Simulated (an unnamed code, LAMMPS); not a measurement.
# Which site? Y in place of Zr in amorphous 86ZrO2-14SiO2 (mol %) (84 atoms), part 2 of 3

At which site of amorphous 86ZrO2-14SiO2 (mol %) (84 atoms) does Y in place of Zr cost least, and what about the site decides it?

unnamed code; Kohn-Sham DFT, PBE, PAW (set soft_2), plane waves.

The cell: 24 Zr, 4 Si and 56 O. The quench rate of 50 K/ps far exceeds what a furnace or splat quench reaches. The starting topology of bonds comes from the classical model. Sampling is at Γ alone, for a cell whose shortest periodic width is 10 Å.

So far. Step 2 (Single point at the start): The r.m.s. force at the start is 0.66 eV/Å. Step 3 (Relaxation): The relaxation converged after 17 steps, 3.14 eV below its start, with a largest force component of 0.034 eV/Å.

## (5) Y on a site of Zr, site Zr17

The site has 5 bonded neighbours (O5) at 2.06 Å on average, by cutoffs that count no bonds between two metal atoms or like ions. The change is made in the relaxed cell and the atoms are relaxed again, with spin allowed.

The input, input.yaml:

```yaml
crystal:
  lattice:
    - [10.4028, 0.0, 0.0]
    - [0.0, 10.4028, 0.0]
    - [0.0, 0.0, 10.4028]
  atoms:
    [... atom lines 1 to 13 left out ...]
    - { symbol: Zr, position: [0.60348, 0.08742, 0.43265] }
    - { symbol: Zr, position: [0.71637, 0.76061, 0.31937] }
    - { symbol: Zr, position: [0.43494, 0.77992, 0.14887] }
    - { symbol: "Y", position: [0.04141, 0.16682, 0.76328], spin: 0.6 }
    - { symbol: Zr, position: [0.6354, 0.40051, 0.61639] }
    - { symbol: Zr, position: [0.10635, 0.71228, 0.49543] }
    - { symbol: Zr, position: [0.01668, 0.83889, 0.21911] }
    [... atom lines 21 to 84 left out ...]
magnetization:
  spin_polarized: true
kpoints:
  mp_grid: { grid: [1, 1, 1] }
hamiltonian:
  xc: pbe
scf:
  occupations: { method: fermi_dirac, width: 0.025 }
  lower_state_search: "off"
output:
  forces: true
  eigenvalues: true
relax:
  f_tol: 0.05
  max_steps: 90
```

Started as:

```sh
$ dft run input.yaml --threads 4 --pin off --max-ram 8192MiB --backend cpu --events-out ev --progress --plain --runs-dir out
```

Numbers of over 12 decimals in the logs are rounded to 6 here.

The program printed:

```text
[...]
Crystal: 84 atoms, lattice volume = 1125.773 Å³
Basis set: ecut = 420 eV, 22119 PW (Γ), exchange–correlation on 144×144×144 points (8 copies of the dense FFT grid, shifted against one another)
Bands: 406, of which v1, the nominal top of the filled ones, is band 320 counted from 1 (319 counted from 0)
Symmetry: 1 space group operations
[...]
k-points: 1
[...]
Starting moments: Σ|m| = 3.6 μB on 6 of 84 sites
[...]
SCF iter   1: F=—  HF=-134541.224554 eV  |F-HF|=—  |Δ(HF+E_count)|=         —  Δρ=3.68e-2 (↑3.03e-2 ↓3.68e-2)  dr2=8.18e1  dr2_m=1.32e0  M=0.266 μB ∫|m|=0.939 μB  β_m=0.30  ethr=3.10e-3  ⟨swp⟩=6.0  Hψ=2964  notcnv=0  defer=95
[...]
spin=Collinear: Kerker preconditioning applied to the charge; magnetization (m = ρ↑ − ρ↓) channel mixes plain (no charge-response kernel on spin).
SCF iter   2: F=—  HF=-134534.254475 eV  |F-HF|=—  |Δ(HF+E_count)|=    6.97e0  Δρ=2.60e-2 (↑2.30e-2 ↓2.60e-2)  dr2=5.12e1  dr2_m=6.86e-1  M=0.202 μB ∫|m|=0.750 μB  β_m=0.30  ethr=3.10e-3  ⟨swp⟩=3.0  Hψ=1332  notcnv=0  defer=160
[...]
spin=Collinear: Resta preconditioning applied to the charge; magnetization (m = ρ↑ − ρ↓) channel mixes plain (no charge-response kernel on spin).
SCF iter   3: F=—  HF=-134526.936039 eV  |F-HF|=—  |Δ(HF+E_count)|=    7.32e0  Δρ=2.14e-2 (↑1.56e-2 ↓2.14e-2)  dr2=2.47e1  dr2_m=6.99e-1  M=0.864 μB ∫|m|=1.310 μB  β_m=0.30  ethr=3.10e-3  ⟨swp⟩=2.5  Hψ=1259  notcnv=0  defer=162
[...]
SCF iter  12: F=—  HF=-134522.401076 eV  |F-HF|=—  |Δ(HF+E_count)|=   3.45e-3  Δρ=5.45e-4 (↑5.07e-4 ↓5.45e-4)  dr2=1.60e-3  dr2_m=2.55e-3  M=0.944 μB ∫|m|=1.118 μB  β_m=0.30  ethr=8.19e-7  ⟨swp⟩=2.0  Hψ=969  notcnv=0  defer=164
[...]
spin-set hold released at iteration 12 (site moments contracting): the magnetisation degrees of freedom join the quasi-Newton model from the next iteration; the mixer history was flushed
SCF iter  13: F=—  HF=-134522.402210 eV  |F-HF|=—  |Δ(HF+E_count)|=   1.13e-3  Δρ=4.17e-4 (↑3.98e-4 ↓4.17e-4)  dr2=1.02e-3  dr2_m=1.55e-3  M=0.945 μB ∫|m|=1.117 μB  β_m=0.65  ethr=2.50e-7  ⟨swp⟩=2.0  Hψ=819  notcnv=0  defer=164
[...]
SCF iter  20: F=-134522.404632 eV  HF=-134522.404633 eV  |F-HF|=5.71e-7  |Δ(HF+E_count)|=   3.27e-6  Δρ=9.01e-6 (↑4.34e-6 ↓9.01e-6)  dr2=2.40e-6  dr2_m=2.43e-7  M=0.944 μB ∫|m|=1.112 μB  ethr=1.65e-9  ⟨swp⟩=2.0  Hψ=2299  notcnv=0
SCF 1 converged in 20 iterations: F = -134522.404632 eV  dr2 = 2.40e-6
[...]
relax step   1: F+E_penalty+E_count = -134522.40463215 eV  Δ(F+E_penalty+E_count) = +0.000e0 eV  max|allowed force component| = 2.929e0 eV/Å  Δτ_max = 0.0000 Å  (20 SCF iters, dr2 threshold 6.25e-5 eV, accepted)
[... from here on, the SCF cycles and remarks between the steps are left out ...]
relax step   2: F+E_penalty+E_count = -134523.41430594 eV  Δ(F+E_penalty+E_count) = -1.010e0 eV  max|allowed force component| = 9.529e-1 eV/Å  Δτ_max = 0.1693 Å  (11 SCF iters, dr2 threshold 1.00e-4 eV, accepted)
relax step   3: F+E_penalty+E_count = -134523.57940394 eV  Δ(F+E_penalty+E_count) = -1.651e-1 eV  max|allowed force component| = 5.361e-1 eV/Å  Δτ_max = 0.1493 Å  (11 SCF iters, dr2 threshold 5.68e-5 eV, accepted)
relax step   4: F+E_penalty+E_count = -134523.66209643 eV  Δ(F+E_penalty+E_count) = -8.269e-2 eV  max|allowed force component| = 2.985e-1 eV/Å  Δτ_max = 0.0579 Å  (9 SCF iters, dr2 threshold 3.04e-5 eV, accepted)
relax step   5: F+E_penalty+E_count = -134523.74015640 eV  Δ(F+E_penalty+E_count) = -7.806e-2 eV  max|allowed force component| = 2.882e-1 eV/Å  Δτ_max = 0.0925 Å  (11 SCF iters, dr2 threshold 2.76e-5 eV, accepted)
relax step   6: F+E_penalty+E_count = -134523.83045943 eV  Δ(F+E_penalty+E_count) = -9.030e-2 eV  max|allowed force component| = 1.547e-1 eV/Å  Δτ_max = 0.1963 Å  (11 SCF iters, dr2 threshold 2.58e-5 eV, accepted)
relax step   7: F+E_penalty+E_count = -134523.85923369 eV  Δ(F+E_penalty+E_count) = -2.877e-2 eV  max|allowed force component| = 2.488e-1 eV/Å  Δτ_max = 0.0934 Å  (10 SCF iters, dr2 threshold 6.90e-6 eV, accepted)
relax step   8: F+E_penalty+E_count = -134523.89177296 eV  Δ(F+E_penalty+E_count) = -3.254e-2 eV  max|allowed force component| = 2.637e-1 eV/Å  Δτ_max = 0.0938 Å  (10 SCF iters, dr2 threshold 1.78e-5 eV, accepted)
relax step   9: F+E_penalty+E_count = -134523.91344744 eV  Δ(F+E_penalty+E_count) = -2.167e-2 eV  max|allowed force component| = 2.493e-1 eV/Å  Δτ_max = 0.0746 Å  (9 SCF iters, dr2 threshold 6.96e-5 eV, accepted)
relax step  10: F+E_penalty+E_count = -134523.92701369 eV  Δ(F+E_penalty+E_count) = -1.357e-2 eV  max|allowed force component| = 1.913e-1 eV/Å  Δτ_max = 0.0350 Å  (8 SCF iters, dr2 threshold 5.55e-5 eV, accepted)
relax step  11: F+E_penalty+E_count = -134523.92736952 eV  Δ(F+E_penalty+E_count) = -3.558e-4 eV  max|allowed force component| = 3.634e-1 eV/Å  Δτ_max = 0.0594 Å  (7 SCF iters, dr2 threshold 2.16e-5 eV, accepted)
relax step  12: F+E_penalty+E_count = -134523.93977312 eV  Δ(F+E_penalty+E_count) = -1.240e-2 eV  max|allowed force component| = 6.558e-2 eV/Å  Δτ_max = 0.0383 Å  (7 SCF iters, dr2 threshold 7.78e-5 eV, accepted)
relax step  13: F+E_penalty+E_count = -134523.94187560 eV  Δ(F+E_penalty+E_count) = -2.102e-3 eV  max|allowed force component| = 4.380e-2 eV/Å  Δτ_max = 0.0106 Å  (10 SCF iters, accepted)
SCF converged after 10 iterations
Magnetization: 0.9974 μB (319.9987 up, 319.0013 down)
Absolute magnetization: 1.1765 μB (∫|ρ↑−ρ↓|, with the PAW one-centre terms)
[...]
Per-site moments (μB) at R_I (Å): [(-0.000184322, 0.846341), (-0.00157768, 0.855839), (-0.000109235, 0.834197), (0.000482172, 0.854729), (-0.00615841, [...]
Free energy (F): -134523.941876 eV
[...]
Internal energy: -134523.939073 eV  (E = F + TS)
E sigma→0 (E₀):  -134523.940474 eV
Entropy (-TS):   -0.002803 eV (-0.033 meV/atom)
Fermi energy:    7.762593 eV
[...]
--- Forces (eV/Å), atoms counted from 1 ---
  atom   1  Zr    -0.01149320     0.03291581     0.01599219
  atom   2  Zr     0.00157910     0.01460865     0.01187179
  atom   3  Zr     0.00816944     0.00655430     0.00932534
  atom   4  Zr    -0.00105751    -0.01360251     0.01086063
  atom   5  Zr     0.00145309     0.00041345     0.01258631
  atom   6  Zr    -0.00403079     0.00862703    -0.00013104
  atom   7  Zr    -0.00224179    -0.00518860    -0.00511398
  atom   8  Zr    -0.01166489     0.00000665     0.01139821
  atom   9  Zr     0.00628578     0.00333898    -0.00935012
  atom  10  Zr    -0.00942078     0.00125699    -0.00585506
  atom  11  Zr     0.00331916     0.00410627    -0.00959198
  atom  12  Zr     0.00826186     0.01409334    -0.00522864
  atom  13  Zr     0.00715690     0.00295589    -0.00070853
  atom  14  Zr     0.00533993     0.00062914     0.00351786
[...]
atom  83  O      0.00357002    -0.01575662     0.01508432
  atom  84  O     -0.00054394    -0.02206886    -0.01410805
  max |Σ_I F_I| component: 1.03e-5 eV/Å
--- Band table (eV) ---
[...]
--- Relaxed structure (13 steps of the walk, 13 accepted, 0 SCFs on fresh bases) ---
  F+E_penalty+E_count = -134523.94187560 eV   max|allowed force component| = 4.380e-2 eV/Å
  atoms:
    - { symbol: Zr, position: [0.952962, 0.538099, 0.776033] }
    - { symbol: Zr, position: [0.540496, 0.311700, 0.975531] }
    - { symbol: Zr, position: [0.483810, 0.623395, 0.861523] }
    - { symbol: Zr, position: [0.203727, 0.512361, 0.247414] }
[...]
- { symbol: O, position: [0.285040, 0.323088, 0.691597] }
```

Elapsed: 15 min, on 4 threads of Intel Xeon at 2.50GHz (Skylake/Cascade Lake), shared host; peak memory 2.7 GiB.

The relaxation converged after 13 steps, 1.54 eV below its start, with a largest force component of 0.044 eV/Å.

Local excerpt of 12 atoms (numbers count through the whole input) about the Y atom, after relaxation; x, y, z are measured from there.

| atom | x | y | z | distance (Å) | bonds | moment (μB) |
| --- | --- | --- | --- | --- | --- | --- |
| Y17 | 0.00 | 0.00 | 0.00 | 0.00 | 8 | 0.00 |
| O67 | -0.69 | 1.70 | -1.22 | 2.20 | 3 | 0.00 |
| O30 | 0.44 | 0.45 | 2.14 | 2.23 | 3 | 0.35 |
| O83 | -0.27 | -1.78 | 1.43 | 2.30 | 3 | 0.14 |
| O51 | 1.04 | -0.07 | -2.18 | 2.42 | 3 | 0.00 |
| O56 | -2.22 | -1.02 | -0.57 | 2.51 | 4 | 0.01 |
| O84 | 1.81 | 1.81 | -0.33 | 2.59 | 3 | 0.00 |
| O44 | -2.05 | 0.84 | 1.44 | 2.64 | 3 | 0.06 |
| O43 | 2.15 | -1.45 | 0.58 | 2.66 | 3 | 0.04 |
| Zr24 | 1.09 | 2.03 | -2.27 | 3.24 | 6 | 0.00 |
| O82 | 0.10 | 3.03 | 1.27 | 3.28 | 3 | 0.01 |
| Zr5 | 1.44 | -1.33 | 2.67 | 3.31 | 7 | -0.01 |

The column of bonds counts only the pairs O-Zr within 2.88 Å, O-Si within 2.08 Å, O-Y within 3.00 Å; other neighbours, such as metal atoms beside each other in a compound, aren't counted, and periodic images can show an atom twice.

The largest move is 0.85 Å, by Y17.

## (6) Y on a site of Zr, site Zr21

The site has 7 bonded neighbours (O7) at 2.25 Å on average. 

Input and log are left out; they have the form of those shown for this kind of step.

Wall time 12 min (4 threads of Intel Xeon at 2.50GHz (Skylake/Cascade Lake), shared host); peak memory 2.7 GiB.

The relaxation converged after 10 steps, 1.10 eV below its start, with a largest force component of 0.041 eV/Å.

## (7) Y on a site of Zr, site Zr24

The site has 6 bonded neighbours (O6) at 2.15 Å on average. 

input.yaml, the sections that differ from step 5:

```yaml
crystal:
  lattice:
    - [10.4028, 0.0, 0.0]
    - [0.0, 10.4028, 0.0]
    - [0.0, 0.0, 10.4028]
  atoms:
    [... atom lines 1 to 20 left out ...]
    - { symbol: Zr, position: [0.54177, 0.4794, 0.30856] }
    - { symbol: Zr, position: [0.76112, 0.61961, 0.0217] }
    - { symbol: Zr, position: [0.91514, 0.96773, 0.48313] }
    - { symbol: "Y", position: [0.22203, 0.33447, 0.50348], spin: 0.6 }
    - { symbol: Si, position: [0.27157, 0.44097, 0.79116] }
    - { symbol: Si, position: [0.16889, 0.70148, 0.98415] }
    - { symbol: Si, position: [0.85911, 0.15458, 0.26775] }
    [... atom lines 28 to 84 left out ...]
# magnetization, kpoints, hamiltonian, scf, output, relax: as in step 5
```

The program printed:

```text
[...]
Crystal: 84 atoms, lattice volume = 1125.773 Å³
Basis set: ecut = 420 eV, 22119 PW (Γ), exchange–correlation on 144×144×144 points (8 copies of the dense FFT grid, shifted against one another)
Bands: 406, of which v1, the nominal top of the filled ones, is band 320 counted from 1 (319 counted from 0)
Symmetry: 1 space group operations
[...]
k-points: 1
[...]
Starting moments: Σ|m| = 4.2 μB on 7 of 84 sites
[...]
SCF iter   1: F=—  HF=-134540.879415 eV  |F-HF|=—  |Δ(HF+E_count)|=         —  Δρ=3.72e-2 (↑3.05e-2 ↓3.72e-2)  dr2=8.29e1  dr2_m=1.52e0  M=0.013 μB ∫|m|=0.883 μB  β_m=0.30  ethr=3.10e-3  ⟨swp⟩=6.0  Hψ=2963  notcnv=0  defer=94
[...]
SCF iter   3: F=—  HF=-134527.571663 eV  |F-HF|=—  |Δ(HF+E_count)|=    6.45e0  Δρ=1.82e-2 (↑1.68e-2 ↓1.82e-2)  dr2=2.80e1  dr2_m=4.68e-1  M=0.087 μB ∫|m|=0.678 μB  β_m=0.30  ethr=3.10e-3  ⟨swp⟩=2.0  Hψ=1147  notcnv=0  defer=160
[...]
SCF iter  13: F=—  HF=-134522.197052 eV  |F-HF|=—  |Δ(HF+E_count)|=   7.61e-3  Δρ=1.11e-3 (↑1.11e-3 ↓7.45e-4)  dr2=4.45e-2  dr2_m=3.06e-3  M=0.913 μB ∫|m|=1.031 μB  β_m=0.30  ethr=2.97e-5  ⟨swp⟩=2.0  Hψ=825  notcnv=0  defer=162
[...]
SCF iter  15: F=—  HF=-134522.204942 eV  |F-HF|=—  |Δ(HF+E_count)|=   3.49e-4  Δρ=7.47e-4 (↑7.47e-4 ↓5.93e-4)  dr2=2.05e-2  dr2_m=3.18e-3  M=0.928 μB ∫|m|=1.053 μB  β_m=0.28  ethr=6.96e-6  ⟨swp⟩=2.0  Hψ=986  notcnv=0  defer=162
[...]
SCF iter  27: F=-134522.211127 eV  HF=-134522.211131 eV  |F-HF|=4.23e-6  |Δ(HF+E_count)|=   6.81e-7  Δρ=1.43e-5 (↑3.95e-6 ↓1.43e-5)  dr2=6.03e-6  dr2_m=5.44e-7  M=0.914 μB ∫|m|=1.055 μB  β_m=0.60  ethr=1.60e-9  ⟨swp⟩=2.0  Hψ=2225  notcnv=0
SCF iter  28: F=-134522.211130 eV  HF=-134522.211131 eV  |F-HF|=1.61e-6  |Δ(HF+E_count)|=   3.14e-8  Δρ=7.30e-6 (↑2.99e-6 ↓7.30e-6)  dr2=2.32e-6  dr2_m=1.43e-7  M=0.914 μB ∫|m|=1.055 μB  ethr=9.44e-10  ⟨swp⟩=1.5  Hψ=1723  notcnv=0
SCF 1 converged in 28 iterations: F = -134522.211130 eV  dr2 = 2.32e-6
[...]
relax step   1: F+E_penalty+E_count = -134522.21112966 eV  Δ(F+E_penalty+E_count) = +0.000e0 eV  max|allowed force component| = 4.261e0 eV/Å  Δτ_max = 0.0000 Å  (28 SCF iters, dr2 threshold 6.25e-5 eV, accepted)
[... from here on, the SCF cycles and remarks between the steps are left out ...]
relax step   2: F+E_penalty+E_count = -134523.08775195 eV  Δ(F+E_penalty+E_count) = -8.766e-1 eV  max|allowed force component| = 6.852e-1 eV/Å  Δτ_max = 0.1790 Å  (14 SCF iters, dr2 threshold 1.00e-4 eV, accepted)
relax step   3: F+E_penalty+E_count = -134523.24860114 eV  Δ(F+E_penalty+E_count) = -1.608e-1 eV  max|allowed force component| = 3.843e-1 eV/Å  Δτ_max = 0.1040 Å  (14 SCF iters, dr2 threshold 2.93e-5 eV, accepted)
relax step   4: F+E_penalty+E_count = -134523.34269017 eV  Δ(F+E_penalty+E_count) = -9.409e-2 eV  max|allowed force component| = 2.229e-1 eV/Å  Δτ_max = 0.1044 Å  (13 SCF iters, dr2 threshold 9.23e-6 eV, accepted)
relax step   5: F+E_penalty+E_count = -134523.45080548 eV  Δ(F+E_penalty+E_count) = -1.081e-1 eV  max|allowed force component| = 4.353e-1 eV/Å  Δτ_max = 0.2000 Å  (12 SCF iters, dr2 threshold 1.56e-5 eV, accepted)
relax step   6: F+E_penalty+E_count = -134523.51964601 eV  Δ(F+E_penalty+E_count) = -6.884e-2 eV  max|allowed force component| = 3.772e-1 eV/Å  Δτ_max = 0.1389 Å  (12 SCF iters, dr2 threshold 6.37e-5 eV, accepted)
relax step   7: F+E_penalty+E_count = -134523.59212586 eV  Δ(F+E_penalty+E_count) = -7.248e-2 eV  max|allowed force component| = 4.988e-1 eV/Å  Δτ_max = 0.0903 Å  (7 SCF iters, dr2 threshold 1.00e-4 eV, accepted)
relax step   8: F+E_penalty+E_count = -134523.49073445 eV  Δ(F+E_penalty+E_count) = +1.014e-1 eV  max|allowed force component| = 1.241e0 eV/Å  Δτ_max = 0.1534 Å  (7 SCF iters, dr2 threshold 1.00e-4 eV, rejected (line search))
relax step   9: F+E_penalty+E_count = -134523.64467677 eV  Δ(F+E_penalty+E_count) = -5.255e-2 eV  max|allowed force component| = 2.330e-1 eV/Å  Δτ_max = 0.0699 Å  (11 SCF iters, accepted)
relax step  10: F+E_penalty+E_count = -134523.65617727 eV  Δ(F+E_penalty+E_count) = -1.150e-2 eV  max|allowed force component| = 2.187e-1 eV/Å  Δτ_max = 0.0460 Å  (7 SCF iters, dr2 threshold 1.18e-5 eV, accepted)
relax step  11: F+E_penalty+E_count = -134523.66392337 eV  Δ(F+E_penalty+E_count) = -7.746e-3 eV  max|allowed force component| = 6.957e-2 eV/Å  Δτ_max = 0.0122 Å  (5 SCF iters, dr2 threshold 1.04e-5 eV, accepted)
relax step  12: F+E_penalty+E_count = -134523.64729988 eV  Δ(F+E_penalty+E_count) = +1.662e-2 eV  max|allowed force component| = 2.538e-1 eV/Å  Δτ_max = 0.0659 Å  (10 SCF iters, rejected (line search))
relax step  13: F+E_penalty+E_count = -134523.66782851 eV  Δ(F+E_penalty+E_count) = -3.905e-3 eV  max|allowed force component| = 5.357e-2 eV/Å  Δτ_max = 0.0250 Å  (9 SCF iters, accepted)
relax step  14: F+E_penalty+E_count = -134523.66845014 eV  Δ(F+E_penalty+E_count) = -6.216e-4 eV  max|allowed force component| = 2.763e-2 eV/Å  Δτ_max = 0.0098 Å  (7 SCF iters, accepted)
SCF converged after 7 iterations
Magnetization: 1.0000 μB (320.0000 up, 319.0000 down)
Absolute magnetization: 1.1367 μB (∫|ρ↑−ρ↓|, with the PAW one-centre terms)
[...]
Per-site moments (μB) at R_I (Å): [(-1.611077664224261e-5, 0.840895), (-3.633347680690694e-5, 0.838565), (-1.0062329049266983e-5, 0.829820), (-0.000199859, 0.861881), (-0.000153345, [...]
Free energy (F): -134523.668450 eV
[...]
Internal energy: -134523.668448 eV  (E = F + TS)
E sigma→0 (E₀):  -134523.668449 eV
Entropy (-TS):   -0.000002 eV (-0.000 meV/atom)
Fermi energy:    8.068552 eV
[...]
Σ components = -134523.668450   (vs F -134523.668450, Δ=0.00e0)
--- Forces (eV/Å), atoms counted from 1 ---
  atom   1  Zr    -0.01171305    -0.00142533     0.00538878
  atom   2  Zr     0.00530251     0.00215437    -0.00160852
  atom   3  Zr    -0.00528681     0.00075361     0.00684885
  atom   4  Zr     0.00039220     0.00142680     0.00914824
[...]
atom  84  O      0.00212824    -0.00173473    -0.00210551
  max |Σ_I F_I| component: 1.84e-4 eV/Å
--- Band table (eV) ---
[...]
--- Relaxed structure (14 steps of the walk, 12 accepted, 0 SCFs on fresh bases) ---
  F+E_penalty+E_count = -134523.66845014 eV   max|allowed force component| = 2.763e-2 eV/Å
  atoms:
    - { symbol: Zr, position: [0.954008, 0.545152, 0.780531] }
    - { symbol: Zr, position: [0.535617, 0.308974, 0.981584] }
    - { symbol: Zr, position: [0.481576, 0.615382, 0.861048] }
    - { symbol: Zr, position: [0.205077, 0.521925, 0.247731] }
[...]
- { symbol: O, position: [0.266575, 0.288201, 0.720085] }
```

It took 14 min on 4 threads; peak memory 2.7 GiB; 50 min of CPU time.

The relaxation converged after 14 steps, 1.46 eV below its start, with a largest force component of 0.028 eV/Å.

## (8) Y on a site of Zr, site Zr20

The site has 6 bonded neighbours (O6) at 2.13 Å on average. 

Input and log are left out; they have the form of those shown for this kind of step.

Wall time 20 min (4 threads of Intel Xeon at 2.50GHz (Skylake/Cascade Lake), shared host); peak memory 2.7 GiB; 72 min of CPU time.

The relaxation converged after 19 steps, 1.39 eV below its start, with a largest force component of 0.037 eV/Å.

A closer look about the Y atom, after relaxation: 10 atoms, nearest first, numbered in the order of the input, with positions taken from that point.

| atom | x | y | z | distance (Å) | bonds | moment (μB) |
| --- | --- | --- | --- | --- | --- | --- |
| Y20 | 0.00 | 0.00 | 0.00 | 0.00 | 8 | 0.00 |
| O71 | 0.74 | -1.78 | 1.05 | 2.20 | 3 | 0.00 |
| O42 | -1.39 | 1.63 | 0.54 | 2.21 | 3 | 0.00 |
| O36 | 1.18 | 0.09 | -1.94 | 2.28 | 3 | 0.00 |
| O75 | -1.99 | -0.91 | -0.81 | 2.34 | 3 | 0.00 |
| O80 | 0.64 | 0.78 | 2.15 | 2.38 | 4 | 0.00 |
| O58 | -1.46 | -0.76 | 1.89 | 2.50 | 4 | 0.00 |
| O74 | 2.80 | 0.20 | 0.49 | 2.85 | 3 | 0.19 |
| O65 | 1.82 | 2.26 | -0.48 | 2.94 | 3 | 0.52 |
| O62 | 1.05 | -2.53 | -1.36 | 3.06 | 2 | 0.01 |

The column of bonds counts only the pairs O-Zr within 2.82 Å, O-Si within 2.08 Å, O-Y within 3.00 Å; other neighbours, such as metal atoms beside each other in a compound, aren't counted, and periodic images can show an atom twice.

The largest move is 0.39 Å, by O74.

## (9) Y on a site of Zr, site Zr19

The site has 7 bonded neighbours (O7) at 2.20 Å on average. 

Input and log are left out; they have the form of those shown for this kind of step.

It took 10 min on 4 threads of Intel Xeon at 2.50GHz (Skylake/Cascade Lake), shared host; peak memory 2.7 GiB; 37 min of CPU time.

The relaxation converged after 9 steps, 0.982 eV below its start, with a largest force component of 0.039 eV/Å.

## (10) Y on a site of Zr, site Zr18

The site has 6 bonded neighbours (O6) at 2.11 Å on average. 

Input and log are left out; they have the form of those shown for this kind of step.

Elapsed: 14 min, on 4 threads of Intel Xeon at 2.50GHz (Skylake/Cascade Lake), shared host; peak memory 2.7 GiB; 48 min of CPU time.

The relaxation converged after 14 steps, 1.05 eV below its start, with a largest force component of 0.030 eV/Å.

## (11) Y on a site of Zr, site Zr13

The site has 7 bonded neighbours (O7) at 2.20 Å on average. 

Input and log are left out; they have the form of those shown for this kind of step.

Run time: 12 min. Hardware: 4 threads of Intel Xeon at 2.50GHz (Skylake/Cascade Lake), shared host; peak memory 2.7 GiB.

The relaxation converged after 11 steps, 1.11 eV below its start, with a largest force component of 0.028 eV/Å.

The surroundings of the Y atom, after relaxation, nearest first, numbered as they follow in the input and with coordinates relative to it.

| atom | x | y | z | distance (Å) | bonds | moment (μB) |
| --- | --- | --- | --- | --- | --- | --- |
| Y13 | 0.00 | 0.00 | 0.00 | 0.00 | 7 | 0.00 |
| O50 | -1.45 | 1.69 | 0.10 | 2.23 | 3 | 0.00 |
| O44 | 1.90 | 0.99 | 0.84 | 2.30 | 3 | 0.01 |
| O47 | -1.65 | -1.62 | 0.14 | 2.32 | 3 | 0.12 |
| O37 | -0.91 | 0.03 | 2.15 | 2.34 | 3 | 0.05 |
| O56 | 1.83 | -0.93 | -1.14 | 2.35 | 4 | 0.00 |
| O73 | -0.88 | 0.58 | -2.18 | 2.42 | 3 | 0.00 |
| O81 | 0.67 | -2.01 | 1.23 | 2.45 | 3 | 0.10 |
| O78 | 0.85 | 2.87 | -1.10 | 3.19 | 3 | 0.00 |
| Zr7 | -1.16 | -1.97 | 2.26 | 3.22 | 6 | 0.00 |

The column of bonds counts only the pairs O-Zr within 2.82 Å, O-Si within 2.08 Å, O-Y within 3.00 Å; other neighbours, such as metal atoms beside each other in a compound, aren't counted, and periodic images can show an atom twice.

The largest move is 0.27 Å, by O44.

(Continued in part 3 of 3.)

[Logs are printed without paths, hosts, clocks, repeated set-up lines and the standing remarks that a program may print on its own settings, such as how far it seeks lower states.]

[Hosts, paths, dates, database ids (printed as entryN), source tags and the programs' standing remarks are cut or masked in the printed files.]
